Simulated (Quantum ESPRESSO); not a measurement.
## Si7Ge (alloy, x = 0.125, one random ordering in a cell of 16 atoms, cell built by hand): band edges, effective masses and transport

How do electrons and holes move in Si7Ge (alloy, x = 0.125, one random ordering in a cell of 16 atoms, cell built by hand)? Find the band edges, their curvature and the transport coefficients against doping.

Program: Quantum ESPRESSO 7.5. Level of theory: DFT PBEsol, scalar-relativistic, plane waves, GBRV ultrasoft pseudopotentials. Results are calculated unless marked as measured.

The structure was built from a prototype and need not be the compound's stable phase.

### 1. Starting point

Symmetry: R-3m, No. 166, trigonal system. The conventional cell has a = 7.721 Å, b = 7.721 Å, c = 18.912 Å, α = 90.00°, β = 90.00°, γ = 120.00°. Nearest to Si lie 3 Si at 2.36 Å and 1 Ge at 2.36 Å. Nearest to Si lie 1 Ge at 2.36 Å and 3 Si at 2.36 Å. Nearest to Si lie 4 Si at 2.36 Å. Ge has 4 Si at 2.36 Å nearest. Farther neighbours are not listed.

Structure file:

```cif
data_structure
_symmetry_space_group_name_H-M 'R-3m:H'
_symmetry_Int_Tables_number 166
_cell_length_a 7.7207
_cell_length_b 7.7207
_cell_length_c 18.9118
_cell_angle_alpha 90.000
_cell_angle_beta 90.000
_cell_angle_gamma 120.000
_cell_volume 976.29
loop_
_atom_site_label
_atom_site_type_symbol
_atom_site_symmetry_multiplicity
_atom_site_Wyckoff_symbol
_atom_site_fract_x
_atom_site_fract_y
_atom_site_fract_z
_atom_site_occupancy
Si1 Si 18 h 0.83333 0.66667 0.85417 1
Si2 Si 6 c 0.66667 0.33333 0.02083 1
Si3 Si 18 h 0.16667 0.83333 0.02083 1
Ge1 Ge 6 c 0.33333 0.66667 0.85417 1
```

### 2. A first look on a coarse mesh

A coarse mesh with broad smearing shows cheaply whether there is a gap and how far the cell is from rest. The later settings follow from it.

File probe.in:

```
 &control
    calculation='scf',
    prefix='x',
    outdir='./tmp',
    pseudo_dir='./pseudo',
    tprnfor=.true.,
    tstress=.true.,
    verbosity='high',
 /
 &system
    ibrav=0,
    nat=16,
    ntyp=2,
    ecutwfc=45.0,
    ecutrho=270.0,
    occupations='smearing',
    smearing='gaussian',
    degauss=0.01,
 /
 &electrons
    conv_thr=1.0d-07,
    mixing_beta=0.7,
    electron_maxstep=100,
 /
ATOMIC_SPECIES
 Si     28.0850  Si.upf
 Ge     72.6300  Ge.upf
CELL_PARAMETERS angstrom
     3.860361000    2.228781000    6.303943000
    -3.860361000    2.228781000    6.303943000
     0.000000000   -4.457561000    6.303943000
ATOMIC_POSITIONS crystal
 Si     0.687500000   0.687500000   0.187500000
 Si     0.687500000   0.687500000   0.687500000
 Si     0.187500000   0.687500000   0.687500000
 Si     0.187500000   0.687500000   0.187500000
 Si     0.687500000   0.187500000   0.687500000
 Si     0.687500000   0.187500000   0.187500000
 Ge     0.187500000   0.187500000   0.187500000
 Si     0.187500000   0.187500000   0.687500000
 Ge     0.812500000   0.812500000   0.812500000
 Si     0.812500000   0.812500000   0.312500000
 Si     0.312500000   0.812500000   0.312500000
 Si     0.312500000   0.812500000   0.812500000
 Si     0.812500000   0.312500000   0.312500000
 Si     0.812500000   0.312500000   0.812500000
 Si     0.312500000   0.312500000   0.812500000
 Si     0.312500000   0.312500000   0.312500000
K_POINTS automatic
 4 4 4 0 0 0
```

The run is started by

```sh
$ OMP_NUM_THREADS=1 mpirun -n 4 pw.x -nk 4 -in probe.in > probe.out
```

What it wrote:

```text
Program PWSCF v.7.5

     This program is part of the open-source Quantum ESPRESSO suite
     for quantum simulation of materials; please cite
         "P. Giannozzi et al., J. Phys.:Condens. Matter 21 395502 (2009);
         "P. Giannozzi et al., J. Phys.:Condens. Matter 29 465901 (2017);
         "P. Giannozzi et al., J. Chem. Phys. 152 154105 (2020);
     in publications or presentations arising from this work. More details at

     Message from routine setup:
     using ibrav=0 with symmetry is DISCOURAGED, use correct ibrav instead

     G-vector sticks info
     --------------------
     sticks:   dense  smooth     PW     G-vecs:    dense   smooth      PW
     Sum        3949    2647    745               164193    89625   13371

     Using Slab Decomposition

     bravais-lattice index     =            0
     lattice parameter (alat)  =      14.5901  a.u.
     unit-cell volume          =    2196.1165 (a.u.)^3
     number of atoms/cell      =           16
     number of atomic types    =            2
     number of electrons       =        84.00
     number of Kohn-Sham states=           50
     kinetic-energy cutoff     =      45.0000  Ry
     charge density cutoff     =     270.0000  Ry
     scf convergence threshold =      1.0E-07
     mixing beta               =       0.7000
     number of iterations used =            8  plain     mixing
     Exchange-correlation= SLA  PW   PSX  PSC
                           (   1   4  10   8   0   0   0)

     celldm(1)=  14.590050  celldm(2)=   0.000000  celldm(3)=   0.000000
     celldm(4)=   0.000000  celldm(5)=   0.000000  celldm(6)=   0.000000

     crystal axes: (cart. coord. in units of alat)
               a(1) = (   0.500000   0.288675   0.816497 )
               a(2) = (  -0.500000   0.288675   0.816497 )
               a(3) = (   0.000000  -0.577350   0.816497 )

     reciprocal axes: (cart. coord. in units 2 pi/alat)
               b(1) = (  1.000000  0.577350  0.408248 )
               b(2) = ( -1.000000  0.577350  0.408248 )
               b(3) = (  0.000000 -1.154700  0.408248 )

     PseudoPot. # 1 for Si read from file:
     ./pseudo/Si.upf
     Pseudo is Ultrasoft + core correction, Zval =  4.0
     Using radial grid of  899 points,  6 beta functions with:
                l(1) =   0
                l(2) =   0
                l(3) =   1
                l(4) =   1
                l(5) =   2
                l(6) =   2
     Q(r) pseudized with  8 coefficients,  rinner =    0.900   0.900   0.900
                                                       0.900   0.900

     PseudoPot. # 2 for Ge read from file:
     ./pseudo/Ge.upf
     Pseudo is Ultrasoft + core correction, Zval = 14.0
     Using radial grid of  873 points,  6 beta functions with:
                l(1) =   0
                l(2) =   0
                l(3) =   1
                l(4) =   1
                l(5) =   2
                l(6) =   2
     Q(r) pseudized with  8 coefficients,  rinner =    1.400   1.400   1.400
                                                       1.400   1.400

     atomic species   valence    mass     pseudopotential
     Si                4.00    28.08500     Si( 1.00)
     Ge               14.00    72.63000     Ge( 1.00)

     12 Sym. Ops., with inversion, found

                                    s                        frac. trans.

      isym =  1     identity

 cryst.   s( 1) = (     1          0          0      )
                  (     0          1          0      )
                  (     0          0          1      )

 cart.    s( 1) = (  1.0000000 -0.0000000  0.0000000 )
                  (  0.0000000  1.0000000 -0.0000000 )
                  ( -0.0000000  0.0000000  1.0000000 )

      isym =  2     180 deg rotation - cart. axis [1,0,0]

 cryst.   s( 2) = (     0         -1          0      )
                  (    -1          0          0      )
                  (     0          0         -1      )

 cart.    s( 2) = (  1.0000000  0.0000000 -0.0000000 )
                  (  0.0000000 -1.0000000  0.0000000 )
                  ( -0.0000000 -0.0000000 -1.0000000 )

      isym =  3     120 deg rotation - cryst. axis [0,0,1]

 cryst.   s( 3) = (     0          1          0      )
                  (     0          0          1      )
                  (     1          0          0      )

 cart.    s( 3) = ( -0.5000000 -0.8660253  0.0000000 )
                  (  0.8660255 -0.5000000  0.0000001 )
                  ( -0.0000000 -0.0000000  1.0000000 )

      isym =  4     120 deg rotation - cryst. axis [0,0,-1]

 cryst.   s( 4) = (     0          0          1      )
                  (     1          0          0      )
                  (     0          1          0      )

 cart.    s( 4) = ( -0.5000000  0.8660253 -0.0000000 )
                  ( -0.8660255 -0.5000000  0.0000001 )
                  (  0.0000000  0.0000000  1.0000000 )

      isym =  5     180 deg rotation - cryst. axis [0,1,0]

 cryst.   s( 5) = (    -1          0          0      )
[...]
cart.    s( 5) = ( -0.5000000 -0.8660253  0.0000000 )
[...]
isym =  6     180 deg rotation - cryst. axis [1,1,0]

 cryst.   s( 6) = (     0          0         -1      )
[...]
cart.    s( 6) = ( -0.5000000  0.8660253 -0.0000000 )
[...]
isym =  7     inversion

 cryst.   s( 7) = (    -1          0          0      )
[...]
cart.    s( 7) = ( -1.0000000  0.0000000 -0.0000000 )
[...]
isym =  8     inv. 180 deg rotation - cart. axis [1,0,0]

 cryst.   s( 8) = (     0          1          0      )
[...]
cart.    s( 8) = ( -1.0000000 -0.0000000  0.0000000 )
[...]
isym =  9     inv. 120 deg rotation - cryst. axis [0,0,1]

 cryst.   s( 9) = (     0         -1          0      )
[...]
cart.    s( 9) = (  0.5000000  0.8660253 -0.0000000 )
[...]
isym = 10     inv. 120 deg rotation - cryst. axis [0,0,-1]

 cryst.   s(10) = (     0          0         -1      )
[...]
cart.    s(10) = (  0.5000000 -0.8660253  0.0000000 )
[...]
isym = 11     inv. 180 deg rotation - cryst. axis [0,1,0]

 cryst.   s(11) = (     1          0          0      )
                  (     0          0          1      )
                  (     0          1          0      )

 cart.    s(11) = (  0.5000000  0.8660253 -0.0000000 )
                  (  0.8660255 -0.5000000  0.0000001 )
                  ( -0.0000000  0.0000000  1.0000000 )

[...]
0.0000   0.0000

          k =-0.2500-0.1443 0.2041 ( 11234 PWs)   bands (ev):

[...]
8.3951   8.5823

     occupation numbers
[...]
0.0000   0.0000

          k =-0.2500 0.7217-0.1021 ( 11191 PWs)   bands (ev):

[...]
9.2372   9.2451

     occupation numbers
[...]
0.0000   0.0000

          k =-0.2500 0.4330-0.0000 ( 11184 PWs)   bands (ev):

[...]
9.0206   9.2909

     occupation numbers
[...]
0.0000   0.0000

          k = 0.5000 0.2887-0.4082 ( 11174 PWs)   bands (ev):

[...]
9.4893   9.4908

     occupation numbers
[...]
0.0000   0.0000

          k = 0.0000 0.0000 0.3062 ( 11230 PWs)   bands (ev):

[...]
occupation numbers
[...]
k = 0.0000 0.8660-0.0000 ( 11184 PWs)   bands (ev):

[...]
occupation numbers
[...]
k = 0.0000 0.5774 0.1021 ( 11191 PWs)   bands (ev):

[...]
9.2012   9.2697

     occupation numbers
[...]
0.0000   0.0000

          k = 0.7500 0.4330-0.3062 ( 11191 PWs)   bands (ev):

[...]
9.2092   9.2989

     occupation numbers
[...]
0.0000   0.0000

          k = 0.7500 0.1443-0.2041 ( 11180 PWs)   bands (ev):

[...]
9.2830   9.3098

     occupation numbers
[...]
0.0000   0.0000

          k = 0.0000 0.0000-0.6124 ( 11228 PWs)   bands (ev):

[...]
4.1756   4.2032   4.2102   4.2102   4.2194   4.2194   5.6432   5.6432
     5.7055   5.7055   7.7561   7.8144   7.8236   7.8236   8.0379   8.0379
     8.2318   8.2926

     occupation numbers
     1.0000   1.0000   1.0000   1.0000   1.0000   1.0000   1.0000   1.0000
     1.0000   1.0000   1.0000   1.0000   1.0000   1.0000   1.0000   1.0000
     1.0000   1.0000   1.0000   1.0000   1.0000   1.0000   1.0000   1.0000
     1.0000   1.0000   1.0000   1.0000   1.0000   1.0000   1.0000   1.0000
     1.0000   1.0000   1.0000   1.0000   1.0000   1.0000   1.0000   1.0000
     1.0000   1.0000   0.0000   0.0000   0.0000   0.0000   0.0000   0.0000
     0.0000   0.0000

     the Fermi energy is     6.6912 ev

!    total energy              =    -560.20977700 Ry
     estimated scf accuracy    <       0.00000006 Ry
     smearing contrib. (-TS)   =      -0.00002827 Ry
     internal energy E=F+TS    =    -560.20974872 Ry

     The total energy is F=E-TS. E is the sum of the following terms:
     one-electron contribution =    -331.57590612 Ry
     hartree contribution      =     216.06056356 Ry
     xc contribution           =    -174.95939678 Ry
     ewald contribution        =    -269.73500937 Ry

     convergence has been achieved in   8 iterations

     Forces acting on atoms (cartesian axes, Ry/au):

     atom    1 type  1   force =     0.00000000   -0.01584788    0.00482375
     atom    2 type  1   force =     0.00000000    0.00000000   -0.01606113
     atom    3 type  1   force =     0.01372467    0.00792394    0.00482375
     atom    4 type  1   force =     0.00061144   -0.00035301    0.00051427
     atom    5 type  1   force =    -0.01372467    0.00792394    0.00482375
     atom    6 type  1   force =    -0.00061144   -0.00035301    0.00051427
     atom    7 type  2   force =    -0.00000000   -0.00000000    0.00018049
     atom    8 type  1   force =    -0.00000000    0.00070603    0.00051427
     atom    9 type  2   force =     0.00000000   -0.00000000   -0.00018049
     atom   10 type  1   force =     0.00000000   -0.00070603   -0.00051427
     atom   11 type  1   force =     0.01372467   -0.00792394   -0.00482375
     atom   12 type  1   force =     0.00061144    0.00035301   -0.00051427
     atom   13 type  1   force =    -0.01372467   -0.00792394   -0.00482375
     atom   14 type  1   force =    -0.00061144    0.00035301   -0.00051427
     atom   15 type  1   force =     0.00000000    0.01584788   -0.00482375
     atom   16 type  1   force =    -0.00000000    0.00000000    0.01606113
     The non-local contrib.  to forces
[...]
The ionic contribution  to forces
[...]
The local contribution  to forces
[...]
The core correction contribution to forces
[...]
The Hubbard contrib.    to forces
[...]
The SCF correction term to forces
[...]
atom    9 type  2   force =    -0.00000000    0.00000000   -0.00034073
     atom   10 type  1   force =    -0.00000000   -0.00006518    0.00001364
     atom   11 type  1   force =     0.00009574   -0.00005527   -0.00002337
     atom   12 type  1   force =     0.00005645    0.00003259    0.00001364
     atom   13 type  1   force =    -0.00009574   -0.00005527   -0.00002337
     atom   14 type  1   force =    -0.00005645    0.00003259    0.00001364
     atom   15 type  1   force =     0.00000000    0.00011055   -0.00002337
     atom   16 type  1   force =     0.00000000    0.00000000    0.00009348

     Total force =     0.046552     Total SCF correction =     0.000594

     Computing stress (Cartesian axis) and pressure

          total   stress  (Ry/bohr**3)                   (kbar)     P=       -0.75
  -0.00000508   0.00000000   0.00000000           -0.75        0.00        0.00
  -0.00000000  -0.00000508   0.00000000           -0.00       -0.75        0.00
  -0.00000000   0.00000000  -0.00000512           -0.00        0.00       -0.75

     kinetic stress (kbar)   3283.00      0.00     -0.00
                               -0.00   3283.00     -0.00
                               -0.00     -0.00   3282.97

     local   stress (kbar)  -2576.26     -0.00     -0.00
                               -0.00  -2576.26     -0.00
                               -0.00     -0.00   -731.57

     nonloc. stress (kbar)   2088.95      0.00      0.00
                                0.00   2088.95     -0.00
                               -0.00     -0.00   2088.97

     hartree stress (kbar)   5126.27     -0.00     -0.00
                               -0.00   5126.27      0.00
                               -0.00      0.00   4220.10

     exc-cor stress (kbar)   3587.58     -0.00      0.00
                               -0.00   3587.58      0.00
                                0.00      0.00   3587.58

     corecor stress (kbar)  -5800.47     -0.00     -0.00
                               -0.00  -5800.47     -0.00
                               -0.00     -0.00  -5800.47

     ewald   stress (kbar)  -5709.83      0.00      0.00
                                0.00  -5709.83      0.00
                                0.00      0.00  -6648.33

     hubbard stress (kbar)      0.00      0.00      0.00
                                0.00      0.00      0.00
                                0.00      0.00      0.00

     DFT-D   stress (kbar)      0.00      0.00      0.00
[...]
XDM     stress (kbar)      0.00      0.00      0.00
[...]
dft-nl  stress (kbar)      0.00      0.00      0.00
                                0.00      0.00      0.00
                                0.00      0.00      0.00

     TS-vdW  stress (kbar)      0.00      0.00      0.00
                                0.00      0.00      0.00
                                0.00      0.00      0.00

     MDB     stress (kbar)      0.00      0.00      0.00
                                0.00      0.00      0.00
                                0.00      0.00      0.00

     3D-RISM stress (kbar)      0.00      0.00      0.00
                                0.00      0.00      0.00
                                0.00      0.00      0.00

     Writing all to output data dir ./tmp/x.save/ :
     XML data file, charge density, pseudopotentials, collected wavefunctions

   JOB DONE.
```

Wall time 61 s (4 MPI ranks of Arm Neoverse V2, shared host); peak memory 0.34 GiB; 4.1 min of CPU time.

This step gave:

| Quantity | Value |
| --- | --- |
| free energy | -7622.0423 eV |
| energy per atom | -476.3776 eV |
| volume per atom | 20.34 Å³ |
| pressure | -0.075 GPa |
| gap on the ground-state mesh | 0.4851 eV |

Force by atom:

| atom | x (eV/Å) | y (eV/Å) | z (eV/Å) | size |
| --- | --- | --- | --- | --- |
| Si1 | 0.000 | -0.407 | 0.124 | 0.426 |
| Si2 | 0.000 | 0.000 | -0.413 | 0.413 |
| Si3 | 0.353 | 0.204 | 0.124 | 0.426 |
| Si4 | 0.016 | -0.009 | 0.013 | 0.022 |
| Si5 | -0.353 | 0.204 | 0.124 | 0.426 |
| Si6 | -0.016 | -0.009 | 0.013 | 0.022 |
| Ge7 | 0.000 | 0.000 | 0.005 | 0.005 |
| Si8 | 0.000 | 0.018 | 0.013 | 0.022 |
| Ge9 | 0.000 | 0.000 | -0.005 | 0.005 |
| Si10 | 0.000 | -0.018 | -0.013 | 0.022 |
| Si11 | 0.353 | -0.204 | -0.124 | 0.426 |
| Si12 | 0.016 | 0.009 | -0.013 | 0.022 |
| Si13 | -0.353 | -0.204 | -0.124 | 0.426 |
| Si14 | -0.016 | 0.009 | -0.013 | 0.022 |
| Si15 | 0.000 | 0.407 | -0.124 | 0.426 |
| Si16 | 0.000 | 0.000 | 0.413 | 0.413 |

The cell starts near rest (-0.1 GPa), and the mesh shows a gap of 0.49 eV.

(Continued in part 2 of 8.)

[Launcher and loader lines and one remark on files are left out of these logs.]

[Logs are printed without paths, hosts, clocks, repeated set-up lines and the standing remarks that a program may print on its own settings, such as how far it seeks lower states.]

[Hosts, paths, dates, database ids (printed as entryN), source tags and the programs' standing remarks are cut or masked in the printed files.]
